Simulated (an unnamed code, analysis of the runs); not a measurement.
# Scatterers in a linear In chain, part 4 of 6

Which defect blocks the current most, and in which spin?

unnamed code; DFT PBE, plane waves, PAW; relaxation of a chain's period (the session's first sound run).

So far, transmission at the energy nearest the Fermi level, one spin: step 5 (the open system, 13 atoms, defect Li placed at the side …) 1.38.

### 7. Relaxation of the scattering region, 14 atoms, defect CC set into the chain

This step: DFT PBE, plane waves, PAW; relaxation of a junction in a chain, ends held (unnamed code).

System of this step: linear In chain, CC set into the chain. The cell holds 14 atoms: 12 In and 2 C. Cell: a = 7.500 Å, b = 7.500 Å, c = 37.478 Å, α = 90.0°, β = 90.0°, γ = 90.0°. Regions: held atoms, 7 atoms (7 In); free atoms, 7 atoms (5 In and 2 C). Vacuum lies along a and b. The structure's axis is c.

7 atoms at the defect are free to relax, while 7 stay where the perfect chain has them, so that the ends still repeat as a lead.

File input.yaml:

```yaml
crystal:
  lattice:
    - [7.5, 0.0, 0.0]
    - [0.0, 7.5, 0.0]
    - [0.0, 0.0, 37.4780662114]
  atoms:
    - { symbol: In, position: [0.5, 0.5, 0.0] }
    - { symbol: In, position: [0.5, 0.5, 0.077172396] }
    - { symbol: In, position: [0.5, 0.5, 0.154344793] }
    - { symbol: In, position: [0.5, 0.5, 0.231517189] }
    - { symbol: In, position: [0.5, 0.5, 0.308689586] }
    - { symbol: In, position: [0.5, 0.5, 0.385861982] }
    - { symbol: In, position: [0.5, 0.5, 0.463034379] }
    - { symbol: In, position: [0.5, 0.5, 0.614138018] }
    - { symbol: In, position: [0.5, 0.5, 0.691310414] }
    - { symbol: In, position: [0.5, 0.5, 0.768482811] }
    - { symbol: In, position: [0.5, 0.5, 0.845655207] }
    - { symbol: In, position: [0.5, 0.5, 0.922827604] }
    - { symbol: C, position: [0.5, 0.5, 0.518293366] }
    - { symbol: C, position: [0.5, 0.5, 0.552179853] }
kpoints:
  mp_grid: { grid: [1, 1, 2] }
scf:
  occupations: { method: fermi_dirac, width: 0.05 }
hamiltonian:
  xc: pbe
relax:
  constraints: [{ sites: [0, 1, 2, 3, 9, 10, 11] }]
  f_tol: 0.03
  max_steps: 40
```

The run is started by

```console
$ dft run input.yaml --threads 4 --pin off --max-ram 8192MiB --backend cpu --events-out ev --progress --plain --runs-dir out
```

Numbers of over 12 decimals in the logs are rounded to 6 here.

The program printed:

```text
[...]
Crystal: 14 atoms, lattice volume = 2108.141 Å³
Basis set: ecut = 420 eV, 41205 PW (Γ), exchange–correlation on 108×108×512 points (8 copies of the dense FFT grid, shifted against one another)
Bands: 99, of which v1, the nominal top of the filled ones, is band 82 counted from 1 (81 counted from 0)
Symmetry: 8 space group operations
[...]
k-points: 2
[...]
SCF iter   1: F=—  HF=-67657.903274 eV  |F-HF|=—  |Δ(HF+E_count)|=         —  Δρ=3.47e-3  dr2=1.65e1  ethr=1.77e-3  ⟨swp⟩=5.5  Hψ=687  notcnv=0
[...]
SCF iter  10: F=-67657.544250 eV  HF=-67657.544262 eV  |F-HF|=1.29e-5  |Δ(HF+E_count)|=   5.33e-6  Δρ=1.36e-5  dr2=1.69e-5  ethr=1.37e-8  ⟨swp⟩=5.0  Hψ=601  notcnv=0
SCF 1 converged in 10 iterations: F = -67657.544250 eV  dr2 = 1.69e-5
[...]
relax step   1: F+E_penalty+E_count = -67657.54424958 eV  Δ(F+E_penalty+E_count) = +0.000e0 eV  max|allowed force component| = 2.438e0 eV/Å  Δτ_max = 0.0000 Å  (10 SCF iters, dr2 threshold 2.25e-5 eV, accepted)
[...]
SCF iter   7: F=-67657.714638 eV  HF=-67657.714701 eV  |F-HF|=6.30e-5  |Δ(HF+E_count)|=   7.20e-6  Δρ=2.96e-5  dr2=8.01e-5  ethr=6.10e-8  ⟨swp⟩=3.0  Hψ=637  notcnv=0
SCF 2 converged in 7 iterations: F = -67657.714638 eV  dr2 = 8.01e-5
relax step   2: F+E_penalty+E_count = -67657.71463839 eV  Δ(F+E_penalty+E_count) = -1.704e-1 eV  max|allowed force component| = 6.565e-1 eV/Å  Δτ_max = 0.1326 Å  (7 SCF iters, dr2 threshold 1.00e-4 eV, accepted)
SCF iter   1: F=—  HF=-67657.724243 eV  |F-HF|=—  |Δ(HF+E_count)|=         —  Δρ=3.96e-4  dr2=2.27e-2  ethr=3.52e-4  ⟨swp⟩=3.0  Hψ=327  notcnv=0  defer=2
[...]
SCF iter   5: F=-67657.722452 eV  HF=-67657.722474 eV  |F-HF|=2.15e-5  |Δ(HF+E_count)|=   2.08e-6  Δρ=2.13e-5  dr2=2.65e-5  ethr=1.64e-8  ⟨swp⟩=4.0  Hψ=791  notcnv=0
SCF 3 converged in 5 iterations: F = -67657.722452 eV  dr2 = 2.65e-5
relax step   3: F+E_penalty+E_count = -67657.72245243 eV  Δ(F+E_penalty+E_count) = -7.814e-3 eV  max|allowed force component| = 6.947e-2 eV/Å  Δτ_max = 0.0269 Å  (5 SCF iters, dr2 threshold 2.69e-5 eV, accepted)
SCF iter   1: F=—  HF=-67657.723424 eV  |F-HF|=—  |Δ(HF+E_count)|=         —  Δρ=1.15e-4  dr2=4.97e-3  ethr=1.05e-5  ⟨swp⟩=2.0  Hψ=318  notcnv=0  defer=2
[...]
SCF iter   8: F=-67657.723049 eV  HF=-67657.723049 eV  |F-HF|=4.68e-8  |Δ(HF+E_count)|=   1.29e-8  Δρ=6.72e-7  dr2=5.97e-8  ethr=6.10e-11  ⟨swp⟩=5.0  Hψ=592  notcnv=0
SCF 4 converged in 8 iterations: F = -67657.723049 eV  dr2 = 5.97e-8
relax step   4: F+E_penalty+E_count = -67657.72304878 eV  Δ(F+E_penalty+E_count) = -5.963e-4 eV  max|allowed force component| = 2.761e-2 eV/Å  Δτ_max = 0.0084 Å  (8 SCF iters, accepted)
SCF converged after 8 iterations
Free energy (F): -67657.723049 eV
[...]
Internal energy: -67657.476656 eV  (E = F + TS)
E sigma→0 (E₀):  -67657.599852 eV
Entropy (-TS):   -0.246393 eV (-17.599 meV/atom)
Fermi energy:    -1.212567 eV
[...]
--- Forces (eV/Å), atoms counted from 1 ---
  atom   1  In     0.00000000     0.00000000     0.04296562
  atom   2  In     0.00000000     0.00000000    -0.06858915
  atom   3  In    -0.00000000     0.00000000    -0.13069740
  atom   4  In     0.00000000     0.00000000    -0.15722078
  atom   5  In     0.00000000     0.00000000    -0.01531072
  atom   6  In     0.00000000     0.00000000    -0.02455354
  atom   7  In    -0.00000000     0.00000000     0.02402965
  atom   8  In     0.00000000     0.00000000    -0.00166249
  atom   9  In     0.00000000     0.00000000    -0.00785797
  atom  10  In     0.00000000     0.00000000     0.06120036
  atom  11  In    -0.00000000     0.00000000     0.14057675
  atom  12  In     0.00000000     0.00000000     0.12194159
  atom  13  C     -0.00000000     0.00000000    -0.01243231
  atom  14  C     -0.00000000     0.00000000     0.02760971
  max |Σ_I F_I| component: 6.89e-7 eV/Å
--- Relaxed structure (4 steps of the walk, 4 accepted, 0 SCFs on fresh bases) ---
  F+E_penalty+E_count = -67657.72304878 eV   max|allowed force component| = 2.761e-2 eV/Å
  atoms:
    - { symbol: In, position: [0.5, 0.5, 0.0] }
    - { symbol: In, position: [0.5, 0.5, 0.077172396] }
    - { symbol: In, position: [0.5, 0.5, 0.154344793] }
    - { symbol: In, position: [0.5, 0.5, 0.231517189] }
    - { symbol: In, position: [0.5, 0.5, 0.308382] }
    - { symbol: In, position: [0.5, 0.5, 0.385879] }
    - { symbol: In, position: [0.5, 0.5, 0.464106] }
    - { symbol: In, position: [0.5, 0.5, 0.611055] }
    - { symbol: In, position: [0.5, 0.5, 0.690521] }
    - { symbol: In, position: [0.5, 0.5, 0.768482811] }
    - { symbol: In, position: [0.5, 0.5, 0.845655207] }
    - { symbol: In, position: [0.5, 0.5, 0.922828] }
    - { symbol: C, position: [0.5, 0.5, 0.520909] }
    - { symbol: C, position: [0.5, 0.5, 0.554064] }
```

Run time: 22 s. Hardware: 4 threads of Intel Xeon Platinum 8488C (Sapphire Rapids), shared host; peak memory 2.6 GiB; 79 s of CPU time.

Relaxation path:

| step | energy less that of the first step (eV) | largest force component (eV/Å) |
| --- | --- | --- |
| 1 | 0.0000 | 2.4380 |
| 2 | -0.1704 | 0.6565 |
| 3 | -0.1782 | 0.0695 |
| 4 | -0.1788 | 0.0276 |

Forces are held to the 8 operations that the run works with; a distortion that breaks them can't arise in this run.

The atoms that moved most (Å):

| atom | dx | dy | dz | length |
| --- | --- | --- | --- | --- |
| In8 | 0.000 | 0.000 | -0.116 | 0.116 |
| C13 | 0.000 | 0.000 | 0.098 | 0.098 |
| C14 | 0.000 | 0.000 | 0.071 | 0.071 |
| In7 | 0.000 | 0.000 | 0.040 | 0.040 |
| In9 | 0.000 | 0.000 | -0.030 | 0.030 |
| In5 | 0.000 | 0.000 | -0.012 | 0.012 |

The relaxed structure:

```cif
data_structure
_symmetry_space_group_name_H-M 'P 1'
_symmetry_Int_Tables_number 1
_cell_length_a 7.5000
_cell_length_b 7.5000
_cell_length_c 37.4781
_cell_angle_alpha 90.000
_cell_angle_beta 90.000
_cell_angle_gamma 90.000
_cell_volume 2108.14
loop_
_atom_site_label
_atom_site_type_symbol
_atom_site_fract_x
_atom_site_fract_y
_atom_site_fract_z
_atom_site_occupancy
In1 In 0.50000 0.50000 0.00000 1
In2 In 0.50000 0.50000 0.07717 1
In3 In 0.50000 0.50000 0.15434 1
In4 In 0.50000 0.50000 0.23152 1
In5 In 0.50000 0.50000 0.30838 1
In6 In 0.50000 0.50000 0.38588 1
In7 In 0.50000 0.50000 0.46411 1
In8 In 0.50000 0.50000 0.61105 1
In9 In 0.50000 0.50000 0.69052 1
In10 In 0.50000 0.50000 0.76848 1
In11 In 0.50000 0.50000 0.84566 1
In12 In 0.50000 0.50000 0.92283 1
C13 C 0.50000 0.50000 0.52091 1
C14 C 0.50000 0.50000 0.55406 1
```

This step gave:

- energy at zero smearing: -67657.5999 eV

The largest force component on a free atom ends at 0.028 eV/Å, under the limit of 0.03. The first C ends nearest to C at 1.24 Å and In at 2.13 Å.

### 8. Transmission, 14 atoms, defect CC set into the chain

This step: DFT PBE, plane waves, PAW; transmission of a junction in a chain (unnamed code).

The transmission is computed for this geometry in the same way.

File input.yaml:

```yaml
crystal:
  lattice:
    - [7.5, 0.0, 0.0]
    - [0.0, 7.5, 0.0]
    - [0.0, 0.0, 37.4780662114]
  atoms:
    - { symbol: In, position: [0.5, 0.5, 0.0] }
    - { symbol: In, position: [0.5, 0.5, 0.077172396] }
    - { symbol: In, position: [0.5, 0.5, 0.154344793] }
    - { symbol: In, position: [0.5, 0.5, 0.231517189] }
    - { symbol: In, position: [0.5, 0.5, 0.3083822088] }
    - { symbol: In, position: [0.5, 0.5, 0.3858788772] }
    - { symbol: In, position: [0.5, 0.5, 0.4641060481] }
    - { symbol: In, position: [0.5, 0.5, 0.6110549905] }
    - { symbol: In, position: [0.5, 0.5, 0.6905206003] }
    - { symbol: In, position: [0.5, 0.5, 0.768482811] }
    - { symbol: In, position: [0.5, 0.5, 0.845655207] }
    - { symbol: In, position: [0.5, 0.5, 0.922827604] }
    - { symbol: C, position: [0.5, 0.5, 0.5209090513] }
    - { symbol: C, position: [0.5, 0.5, 0.5540643788] }
kpoints:
  mp_grid: { grid: [1, 1, 4] }
scf:
  occupations: { method: fermi_dirac, width: 0.05 }
hamiltonian:
  xc: pbe
output:
  transmission:
    e_range: [-2, 2]
    de: 0.035
    kmesh: [1, 1]
    reduced_basis: true
    leads: [[11, 0]]
  dos: { projected: true, e_range: [-4, 3] }
  write_potential: true
  write_density: true
  volumetric_format: npy
```

The program printed:

```text
[...]
Crystal: 14 atoms, lattice volume = 2108.141 Å³
Basis set: ecut = 420 eV, 41205 PW (Γ)
Bands: 99, of which v1, the nominal top of the filled ones, is band 82 counted from 1 (81 counted from 0)
Symmetry: 8 space group operations
[...]
k-points: 3 of 4 (time reversal used)
[...]
SCF iter   1: F=—  HF=-67658.051837 eV  |F-HF|=—  |Δ(HF+E_count)|=         —  Δρ=3.32e-3  dr2=1.45e1  ethr=1.77e-3  ⟨swp⟩=5.3  Hψ=1027  notcnv=0
[...]
SCF iter  13: F=-67657.726390 eV  HF=-67657.726390 eV  |F-HF|=3.37e-8  |Δ(HF+E_count)|=   5.44e-9  Δρ=7.84e-7  dr2=4.62e-8  ethr=6.10e-11  ⟨swp⟩=12.3  Hψ=709  notcnv=0
SCF 1 converged in 13 iterations: F = -67657.726390 eV  dr2 = 4.62e-8
[...]
transmission: 47 of 282 steps passed
transmission: 94 of 282 steps passed
[...]
transmission: 282 of 282 steps passed
[...]
SCF converged after 13 iterations
Free energy (F): -67657.726390 eV
[...]
Internal energy: -67657.480477 eV  (E = F + TS)
E sigma→0 (E₀):  -67657.603433 eV
Entropy (-TS):   -0.245913 eV (-17.565 meV/atom)
Fermi energy:    -1.211936 eV
[...]
--- Band table (eV) ---
  k-point 0: bands = [... 78 lower, -1.3576, -1.3576, -1.3064, -1.3064, -1.1023, -1.1023, -1.0053, -1.0053, ... 13 higher]
  k-point 1: bands = [... 78 lower, -1.3656, -1.3656, -1.2849, -1.2849, -1.1498, -1.1498, -0.9453, -0.9453, ... 13 higher]
  k-point 2: bands = [... 78 lower, -1.3713, -1.3713, -1.2561, -1.2561, -1.1928, -1.1928, -0.8811, -0.8811, ... 13 higher]
--- Transmission ---
  basis      : 497 plane waves across, 47 finite elements along
  points     : 1, standing for a mesh of 1 x 1
[...]
filled         : 9.0 meV over the level at which it is neutral
    channels       : 3.000000e0 a spin
[...]
junction   : crystal 0 to crystal 0, 1.45 to 36.03 Å
    transmission   : 1.189285e0 a spin
[...]
conductance    : 1.5899e14 S/m² at 300 K (1.5874e14 on every other energy)
[...]
resistance     : 3.8691e-3 Ω µm² beyond half of each lead's own
```

Elapsed: 41 s, on 4 threads; peak memory 2.7 GiB.

This step gave:

```
energy at zero smearing                                      : -67657.6034 eV
transmission at the energy nearest the Fermi level, one spin : 1.189
step of the lead's Hamiltonian                               : 11.7 meV
conductance of the junction                                  : 1.154 G₀
```

Table of transmission, one spin by energy, zero at the Fermi level:

| energy (eV) | transmission, one spin |
| --- | --- |
| -2.000 | 0.232 |
| -1.790 | 0.158 |
| -1.615 | 0 |
| -1.405 | 0 |
| -1.195 | 0.0260 |
| -0.985 | 0.0567 |
| -0.810 | 0.0672 |
| -0.600 | 0.0727 |
| -0.390 | 0.0743 |
| -0.215 | 0.0738 |
| -0.005 | 1.19 |
| 0.205 | 1.13 |
| 0.415 | 1.14 |
| 0.590 | 1.21 |
| 0.800 | 1.31 |
| 1.010 | 1.41 |
| 1.185 | 1.47 |
| 1.395 | 1.53 |
| 1.605 | 1.56 |
| 1.815 | 1.52 |

Table of open channels of the lead, one spin by energy, zero at the Fermi level:

| energy (eV) | open channels of the lead, one spin |
| --- | --- |
| -2.000 | 1 |
| -1.895 | 1 |
| -1.790 | 1 |
| -1.685 | 0 |
| -1.615 | 0 |
| -1.510 | 0 |
| -1.405 | 0 |
| -1.300 | 0 |
| -1.195 | 1 |
| -1.090 | 1 |
| -0.985 | 1 |
| -0.915 | 1 |
| -0.810 | 1 |
| -0.705 | 1 |
| -0.600 | 1 |
| -0.495 | 1 |
| -0.390 | 1 |
| -0.285 | 1 |
| -0.215 | 1 |
| -0.110 | 3 |
| -0.005 | 3 |
| 0.100 | 3 |
| 0.205 | 3 |
| 0.310 | 3 |
| 0.415 | 3 |
| 0.485 | 3 |
| 0.590 | 3 |
| 0.695 | 3 |
| 0.800 | 3 |
| 0.905 | 3 |
| 1.010 | 3 |
| 1.115 | 3 |
| 1.185 | 3 |
| 1.290 | 3 |
| 1.395 | 3 |
| 1.500 | 3 |
| 1.605 | 3 |
| 1.710 | 3 |
| 1.815 | 3 |
| 1.885 | 3 |

Projected DOS an atom over height of the atomic layer and energy from the Fermi level. Layers: In In In In In In In C C In In In In In (hydrogen named only where alone); broadened by a Gaussian of 0.15 eV, since few k-points sample the long cell.

Ten even steps from '0' (0.00 states/eV) to '9' (3.78 states/eV), each cell a mean:
```
22223130032222
21213130031312
22213130031312
33243240042342
33442440044244
44544740047445
55556630036655
22222110011222
00000000000000
00000000000000
00000000000000
00000000000000
00000000000000
00000000000000
00000000010000
00000000000000
00000000000000
11000018810000
00000009900000
00000001100000
00000000000000
00000000000000
```
Columns: height of the atomic layer (Å) from 0 to 34.6 (not evenly spaced); rows upwards: energy from the Fermi level (eV) from -3.98 to 1.47.

The conductance is 1.15 G₀, with 3 channels a spin open in the lead. The lead's Hamiltonian steps by 11.7 meV, which the program lets pass, though it counts in the error estimate.

### 9. Landauer integrals, 14 atoms

This step: Landauer integrals over the computed T(E), interpolated linearly between its energies (analysis of the runs above).

Numbers from this step:

```yaml
conductance_at_300_k_interpolated_from_t_e: 1.150 G₀
thermopower_at_300_k: -10.13 μV/K
lorenz_number_over_l0: 0.8881
```

T(E) held rigid; rough near sharp steps of T(E). Conductance at 300 K against shift of the leads' level:

| shift of the leads' level (eV) | conductance at 300 K (G₀) |
| --- | --- |
| -1.25 | 0.0119 |
| -1.15 | 0.0344 |
| -1.10 | 0.0429 |
| -1.00 | 0.0549 |
| -0.95 | 0.0591 |
| -0.85 | 0.0652 |
| -0.80 | 0.0674 |
| -0.70 | 0.0706 |
| -0.60 | 0.0726 |
| -0.55 | 0.0733 |
| -0.45 | 0.0741 |
| -0.40 | 0.0743 |
| -0.30 | 0.0769 |
| -0.25 | 0.0920 |
| -0.15 | 0.416 |
| -0.05 | 1.02 |
| 0.00 | 1.15 |
| 0.10 | 1.18 |
| 0.15 | 1.16 |
| 0.25 | 1.12 |
| 0.30 | 1.12 |
| 0.40 | 1.14 |
| 0.45 | 1.15 |
| 0.55 | 1.19 |
| 0.65 | 1.24 |
| 0.70 | 1.27 |
| 0.80 | 1.31 |
| 0.85 | 1.34 |
| 0.95 | 1.38 |
| 1.00 | 1.40 |
| 1.10 | 1.44 |
| 1.20 | 1.48 |
| 1.25 | 1.49 |
| 1.35 | 1.52 |
| 1.40 | 1.53 |
| 1.50 | 1.55 |
| 1.55 | 1.55 |
| 1.65 | 1.55 |

T(E) held rigid; rough near sharp steps of T(E). Table of thermopower at 300 K by shift of the leads' level:

| shift of the leads' level (eV) | thermopower at 300 K (μV/K) |
| --- | --- |
| -1.25 | -126 |
| -1.10 | -25.8 |
| -0.95 | -9.42 |
| -0.85 | -5.56 |
| -0.70 | -2.66 |
| -0.55 | -1.13 |
| -0.40 | -0.772 |
| -0.30 | -18.7 |
| -0.15 | -106 |
| 0.00 | -10.1 |
| 0.15 | 2.54 |
| 0.25 | 1.03 |
| 0.40 | -1.78 |
| 0.55 | -2.84 |
| 0.70 | -2.78 |
| 0.80 | -2.56 |
| 0.95 | -2.25 |
| 1.10 | -1.95 |
| 1.25 | -1.56 |
| 1.35 | -1.19 |
| 1.50 | -0.485 |
| 1.65 | 0.381 |

The two levels move by half the bias each and T(E) is held rigid. Current from the zero-bias T(E) against bias:

| bias (V) | current from the zero-bias T(E) (μA) |
| --- | --- |
| 0.000 | 0 |
| 0.100 | 8.79 |
| 0.200 | 16.9 |
| 0.300 | 23.7 |
| 0.400 | 29.2 |
| 0.500 | 34.0 |
| 0.600 | 38.7 |
| 0.700 | 43.3 |
| 0.800 | 48.0 |
| 0.900 | 52.7 |
| 1.000 | 57.5 |
| 1.100 | 62.4 |
| 1.200 | 67.3 |
| 1.300 | 72.4 |
| 1.400 | 77.5 |
| 1.500 | 82.8 |
| 1.600 | 88.1 |
| 1.700 | 93.5 |
| 1.800 | 98.9 |
| 1.900 | 104 |
| 2.000 | 110 |

The thermopower is -10.1 μV/K. The Lorenz ratio is 0.89, where the Wiedemann-Franz law gives 1. Moving the level by up to 0.1 eV either way gives -59 to 1.8 μV/K.

(Part 4 of 6 ends here.)

[Logs are printed without paths, hosts, clocks, repeated set-up lines and the standing remarks that a program may print on its own settings, such as how far it seeks lower states.]

[Hosts, paths, dates, database ids (printed as entryN), source tags and the programs' standing remarks are cut or masked in the printed files.]
